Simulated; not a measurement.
**1T-TaS2 monolayer in a perpendicular field**

Aim: how the 1T-TaS2 monolayer screens a field along its normal, and what the field does to its bands. A positive field points along +c.

Method: plane-wave DFT, PBE-D3(BJ), built-in PAW (set soft_1); PAW set soft_1.

This is a report of a sequence of runs, with most program output left out.

**1. Starting point**

The cell holds 3 atoms: 2 S and 1 Ta. Cell: a = 3.340 Å, b = 3.340 Å, c = 37.988 Å, α = 90.0°, β = 90.0°, γ = 120.0°. Vacuum lies along c.

**2. Relaxation**

The starting cell is a guess, so the in-plane lattice and the atoms are relaxed first, with the slab cut off from its images along the normal.

Contents of input.yaml:

```yaml
crystal:
  lattice:
    - [3.34, 0.0, 0.0]
    - [-1.67, 2.8925248486, 0.0]
    - [0.0, 0.0, 37.9879602423]
  atoms:
    - { symbol: S, position: [0.6666666667, 0.3333333333, 0.4540912408] }
    - { symbol: Ta, position: [0.0, 0.0, 0.5], spin: 1.0 }
    - { symbol: S, position: [0.3333333333, 0.6666666667, 0.5459087592] }
  periodic: [true, true, false]
magnetization:
  spin_polarized: true
kpoints:
  mp_grid: { grid: [12, 12, 1] }
hamiltonian:
  xc: pbe
  dispersion: d3bj
  pseudopotentials: { kind: paw, paw: { folder: soft_1 } }
scf:
  occupations: { method: fermi_dirac, width: 0.05 }
  convergence: { dr2_threshold: 1.0e-09 }
relax:
  f_tol: 0.004
  max_steps: 90
  cell: {}
output:
  write_potential: true
  write_density: true
  volumetric_format: npy
```

Run with:

```
$ dft run input.yaml --threads 2 --pin off --max-ram 3072MiB --backend cpu --events-out ev --progress --plain --runs-dir out
```

Wall time 43 s (2 threads of Arm Neoverse V1, shared host); peak memory 0.67 GiB.

Relaxation path:

| step | energy less that of the first step (eV) | largest force component (eV/Å) | volume (Å³) |
| --- | --- | --- | --- |
| 1 | 0.0000 | 2.5883 | 367.00 |
| 2 | -0.5625 | 0.0166 | 364.82 |
| 3 | -0.5641 | 0.0136 | 367.98 |
| 4 | -0.5642 | 0.0031 | 368.30 |
| 5* | -0.5642 | 0.0030 | 368.30 |

Relaxation steps marked * repeat the geometry before them on a plane-wave basis chosen anew for their cell, so energy and pressure can jump there.

The run keeps the 12 symmetry operations that it works with, so distortions that break them were not tested.

| cell as run | before | after | change |
| --- | --- | --- | --- |
| a (Å) | 3.340 | 3.346 | +0.2 % |
| b (Å) | 3.340 | 3.346 | +0.2 % |

The atoms that moved most (Å, along periodic axes as changes of fractional coordinates times the final cell, across vacuum about the mean position):

| atom | dx | dy | dz | length |
| --- | --- | --- | --- | --- |
| S1 | 0.000 | 0.000 | 0.204 | 0.204 |
| S3 | 0.000 | 0.000 | -0.204 | 0.204 |

The relaxed structure:

```xyz
3
Lattice="3.3459 0.0000 0.0000 -1.6730 2.8976 0.0000 0.0000 0.0000 37.9880" Properties=species:S:1:pos:R:3
S     1.6730    0.9659   17.4541
Ta    0.0000    0.0000   18.9940
S     0.0000    1.9318   20.5338
```

This step gave:

- energy at zero smearing: -11741.3265 eV

The lattice constant a goes from 3.340 to 3.346 Å.

**3. Atoms held, field 0**

A sawtooth potential applies the field, turning back in the middle of the vacuum. With the dipole correction the typed value is the field outside the slab. The induced dipole is small, so the SCF threshold is tight.

The cell differs from the one that the last finished run ended in (c 37.988 → 21.080 Å).

Contents of input.yaml:

```yaml
crystal:
  lattice:
    - [3.3459082574, 0.0, 0.0]
    - [-1.6729541287, 2.8976415496, 0.0]
    - [0.0, 0.0, 21.0797328212]
  atoms:
    - { symbol: S, position: [0.6666666667, 0.3333333333, 0.4269503829] }
    - { symbol: Ta, position: [0.0, 0.0, 0.5] }
    - { symbol: S, position: [0.3333333333, 0.6666666667, 0.5730496171] }
kpoints:
  mp_grid: { grid: [18, 18, 1] }
  band_path:
    path: [[0, 0, 0], [0.5, 0, 0], [0.33333333, 0.33333333, 0], [0, 0, 0]]
    npoints: 16
hamiltonian:
  xc: pbe
  dispersion: d3bj
  pseudopotentials: { kind: paw, paw: { folder: soft_1 } }
scf:
  occupations: { method: fermi_dirac, width: 0.02585 }
  convergence: { dr2_threshold: 1.0e-10 }
efield:
  axis: 3
  dipole_correction: true
  ramp_position: 0.97
  ramp_width: 0.06
  amplitude: 0
output:
  dos: { projected: true, e_range: [-6, 5] }
  write_potential: true
  write_density: true
  volumetric_format: npy
  elf: true
```

Elapsed: 12 s, on 2 threads; peak memory 0.47 GiB; 23 s of CPU time.

This step gave:

```yaml
energy_at_zero_smearing: -11741.3306 eV
work_function_upper_face: 5.061 eV
dipole_along_the_normal: -8.67e-7 e·Å
```

Running mean over a fixed 2.8 Å (it still follows the layers) of the planar mean; the ramp of the sawtooth is left out. The electron's electrostatic potential energy less the Fermi level by z:

```csv
z (Å),electron's electrostatic potential energy less the Fermi level (eV)
2.93,5.06
3.37,5.06
3.81,5.06
4.10,5.06
4.54,5.06
4.98,5.06
5.42,5.06
5.86,5.04
6.15,5.01
6.59,4.86
7.03,4.24
7.47,2.61
7.90,0.555
8.34,-1.42
8.64,-2.84
9.08,-5.72
9.52,-8.64
9.95,-10.0
10.39,-10.1
10.69,-10.1
11.13,-10.0
11.56,-8.64
12.00,-5.72
12.44,-2.84
12.74,-1.42
13.17,0.555
13.61,2.61
14.05,4.24
14.49,4.86
14.93,5.01
15.22,5.04
15.66,5.06
16.10,5.06
16.54,5.06
16.98,5.06
17.27,5.06
17.71,5.06
18.15,5.06
```

The density of states has structure finer than the step of the table below, so its rows give means over 0.25 eV, whole bins alone (the curve runs from -6 to 1.99 eV). Peaks (eV: height): -5.200: 5.71, -5.040: 6.41, -4.210: 6.07, -3.880: 11.2, -3.680: 7.55, -2.830: 11.0, 0.180: 3.21.

Table of density of states by energy, zero at the Fermi level; means over each step:

| energy (eV) | density of states (states/eV a cell) |
| --- | --- |
| -5.75 | 1.70 |
| -5.50 | 1.68 |
| -5.25 | 2.73 |
| -5.00 | 4.66 |
| -4.75 | 0.906 |
| -4.50 | 1.82 |
| -4.25 | 4.27 |
| -4.00 | 2.41 |
| -3.75 | 6.43 |
| -3.50 | 1.93 |
| -3.25 | 1.55 |
| -3.00 | 1.94 |
| -2.75 | 3.67 |
| -2.50 | 2.21 |
| -2.25 | 2.63 |
| -2.00 | 2.29 |
| -1.75 | 0.756 |
| -1.50 | 0.353 |
| -1.25 | 0.268 |
| -1.00 | 0.683 |
| -0.75 | 0.874 |
| -0.50 | 0.913 |
| -0.25 | 1.09 |
| 0.00 | 1.46 |
| 0.25 | 1.72 |
| 0.50 | 0.944 |
| 0.75 | 1.31 |
| 1.00 | 1.70 |
| 1.25 | 1.51 |
| 1.50 | 1.53 |
| 1.75 | 1.62 |

Projected DOS per atom over height of the atomic layer and energy from the Fermi level. Layers: S Ta S from below.

Values in states/eV, 22 rows by 3 columns, each cell a mean:
```
0.18 1.12 0.18
0.23 1.07 0.23
0.30 1.08 0.30
0.23 0.80 0.23
0.17 0.85 0.17
0.23 1.14 0.23
0.16 0.65 0.16
0.16 0.53 0.16
0.13 0.23 0.13
0.13 0.09 0.13
0.48 0.17 0.48
1.15 0.31 1.15
0.96 0.28 0.96
1.23 0.37 1.23
0.56 0.35 0.56
1.35 1.43 1.35
1.25 1.11 1.25
1.07 1.00 1.07
0.43 0.37 0.43
1.57 1.10 1.57
0.52 0.55 0.52
0.55 0.61 0.55
```
Columns: height of the atomic layer (Å) from 9 to 12.1; rows upwards: energy from the Fermi level (eV) from -5.96 to 1.96.

The electronic bands at the labelled points (eV, zero at the Fermi level):

```
  point  band 9  band 10  band 11  band 12  band 13  band 14  band 15  band 16
      Γ   -3.79    -2.67    -0.70    -0.70     0.16     0.16     0.36     4.02
halfway   -4.11    -3.58    -2.14    -1.95    -0.52     1.64     1.68     3.56
      M   -4.35    -3.85    -2.83    -1.92    -1.12     2.57     3.14     4.58
halfway   -4.19    -3.86    -3.50    -2.90     0.09     2.27     2.60     3.87
      K   -5.26    -3.61    -3.61    -3.45     1.47     1.64     1.64     4.43
halfway   -4.52    -3.33    -3.17    -2.06     0.32     0.78     2.40     3.38
      Γ   -3.79    -2.67    -0.70    -0.70     0.16     0.16     0.36     4.02
```

Valence density in the ca plane at fractional y = 0.000, with atoms of Ta within 0.2 Å of it. It is the smooth field of the valence electrons, not physical close to the nuclei.

Ten steps, logarithmic in the rise over the least value, from '0' (0.0 e/Å³) to '9' (4.5 e/Å³), each cell a mean:
```
00000000000000000012347999853211000000000000
00000000000000000123345788644321000000000000
00000000000000000124444555444432100000000000
00000000000000001234554434455542100000000000
00000000000000001234554433455542100000000000
00000000000000000134454444445432100000000000
00000000000000000123445677544321000000000000
00000000000000000012346999753221000000000000
00000000000000000012247999853210000000000000
```
Columns run along c (16.0 Å, from fractional 0.08 to 0.84 of the cell), rows up along a (3.3 Å). Atoms in or near the plane, at fractional coordinates: Ta at (0.50, 0.00).

Electrostatic potential energy in the ca plane at fractional y = 0.000, with atoms of Ta within 0.2 Å of it. With pseudopotentials it is smooth inside the atoms' cores, unlike the true potential.

Ten even steps from '0' (-39 eV) to '9' (4 eV), each cell a mean:
```
99999999999999999999973000158999999999999999
99999999999999999999985201478999999999999999
99999999999999999999887655788899999999999999
99999999999999999998788888887889999999999999
99999999999999999998788888887789999999999999
99999999999999999998888777888899999999999999
99999999999999999999886423578999999999999999
99999999999999999999974000268999999999999999
99999999999999999999872000058999999999999999
```
Columns run along c (16.0 Å, from fractional 0.08 to 0.84 of the cell; values clipped at the 3rd and 97th percentile), rows up along a (3.3 Å). Atoms in or near the plane, at fractional coordinates: Ta at (0.50, 0.00).

ELF in the ca plane at fractional y = 0.000, with atoms of Ta within 0.2 Å of it. It is the smooth field of the valence electrons, not physical close to the nuclei.

Ten even steps from '0' (0.00) to '9' (0.78), each cell a mean:
```
00000000000000000001225957822210000000000000
00000000000000000124533788434431000000000000
00000000000000002468874232368875210000000000
00000000000000014799997423689998520000000000
00000000000000024799998534799998531000000000
00000000000000013579986322479986410000000000
00000000000000001246653465346653100000000000
00000000000000000012324889623210000000000000
00000000000000000001116815831100000000000000
```
Columns run along c (16.0 Å, from fractional 0.08 to 0.84 of the cell), rows up along a (3.3 Å). Atoms in or near the plane, at fractional coordinates: Ta at (0.50, 0.00).

The work function of the upper face is 5.06 eV.

**4. Atoms held, field 0.1 V/Å**

Changes to input.yaml since step 3:

```diff
@@ -24,7 +24,6 @@
   dipole_correction: true
-  ramp_position: 0.97
-  ramp_width: 0.06
-  amplitude: 0
+  ramp_position: 0.9407
+  ramp_width: 0.1186
+  amplitude: 0.1
 output:
-  dos: { projected: true, e_range: [-6, 5] }
   write_potential: true
@@ -32,2 +31 @@
   volumetric_format: npy
-  elf: true
```

It took 12 s on 2 threads; peak memory 0.44 GiB; 23 s of CPU time.

The dipole is 0.0268 e·Å.

**5. Single point, field -0.1 V/Å**

Changes to input.yaml since step 4:

```diff
@@ -26,3 +26,3 @@
   ramp_width: 0.1186
-  amplitude: 0.1
+  amplitude: -0.1
 output:
```

It took 12 s on 2 threads; peak memory 0.44 GiB; 23 s of CPU time.

The dipole is -0.0268 e·Å.

**6. Response, atoms held**

This step: plane-wave DFT, PBE-D3(BJ), built-in PAW (set soft_1); response to a field along the normal, atoms held; PAW set soft_1.

The dipoles give the slope, and the difference of two potentials shows where the field is screened.

Numbers from this step:

- equivalent conductor thickness p/(ε₀AE): 4.995 Å
- distance between the outer atoms: 3.080 Å

The dipole of the cell by applied field:

```
applied field (V/Å)  dipole of the cell (e·Å)
            -0.1000                   -0.0268
             0.0000                   -8.7e-7
             0.1000                    0.0268
```

Local field over the applied field, running mean. From the potentials at -0.1 and 0.1 V/Å; running mean over 2.5 Å. Local field over applied field against z:

```csv
z (Å),local field over applied field
4.10,1.000
4.39,0.999
4.83,0.998
5.12,0.997
5.56,0.991
5.86,0.982
6.15,0.966
6.59,0.919
6.88,0.863
7.17,0.785
7.61,0.640
7.90,0.536
8.34,0.377
8.64,0.277
8.93,0.193
9.37,0.107
9.66,0.0774
9.95,0.0612
10.39,0.0472
10.69,0.0472
11.13,0.0612
11.42,0.0774
11.71,0.107
12.15,0.193
12.44,0.277
12.74,0.377
13.17,0.536
13.47,0.640
13.91,0.785
14.20,0.863
14.49,0.919
14.93,0.966
15.22,0.982
15.52,0.991
15.96,0.997
16.25,0.998
16.69,0.999
16.98,1.000
```

Electrons, planar mean, per unit field. Table of induced electron density by z:

z (Å), induced electron density (e/Å³ per V/Å) and a bar from the least value:
```
     4.10    0.00000 ###############
     4.54    0.00000 ###############
     4.98    0.00001 ###############
     5.42    0.00003 ###############
     5.86    0.00008 ###############
     6.29    0.00021 ################
     6.73    0.00053 #################
     7.17    0.00125 ####################
     7.61    0.00261 #########################
     8.05    0.00381 ##############################
     8.49    0.00250 #########################
     8.93    0.00073 ##################
     9.37    0.00074 ##################
     9.81   -0.00048 #############
    10.25   -0.00063 #############
    10.83    0.00063 #################
    11.27    0.00048 #################
    11.71   -0.00074 ############
    12.15   -0.00073 ############
    12.59   -0.00250 #####
    13.03   -0.00381 
    13.47   -0.00261 #####
    13.91   -0.00125 ##########
    14.35   -0.00053 #############
    14.79   -0.00021 ##############
    15.22   -0.00008 ###############
    15.66   -0.00003 ###############
    16.10   -0.00001 ###############
    16.54    0.00000 ###############
    16.98    0.00000 ###############
```

By hand: between -0.1 and 0.1 V/Å the dipole changes by 0.05352 e·Å, a slope of 0.2676 e·Å²/V. A perfect conductor of thickness t has p = ε₀AEt, so t = 180.95 × 0.2676 / 9.695 = 4.99 Å (e/ε₀ = 180.95 V·Å, A in Å²).

The induced dipole is that of a conductor 4.99 Å thick.

**7. Summary of results**

```yaml
gap_without_field: none
work_function_upper_face: 5.06 eV
equivalent_conductor_thickness_atoms_held: 4.99 Å
```

The induced dipole equals that of a perfect conductor 4.99 Å thick, while the outer atoms lie 3.08 Å apart. There is no gap over 0.03 eV, with or without the field. The first relaxation ran with spin and lost its moment, and the later runs have none; other magnetic states were not tried. Spin-orbit coupling is left out, which matters for the bands of elements this heavy.

[Logs are printed without paths, hosts, clocks, repeated set-up lines and the standing remarks that a program may print on its own settings, such as how far it seeks lower states.]

[Hosts, paths, dates, database ids (printed as entryN), source tags and the programs' standing remarks are cut or masked in the printed files.]

[Maps of the electrostatic potential energy from the program leave out the sawtooth potential of an applied field or a dipole correction, so their vacuum need not be flat; planar profiles and work functions include it.]
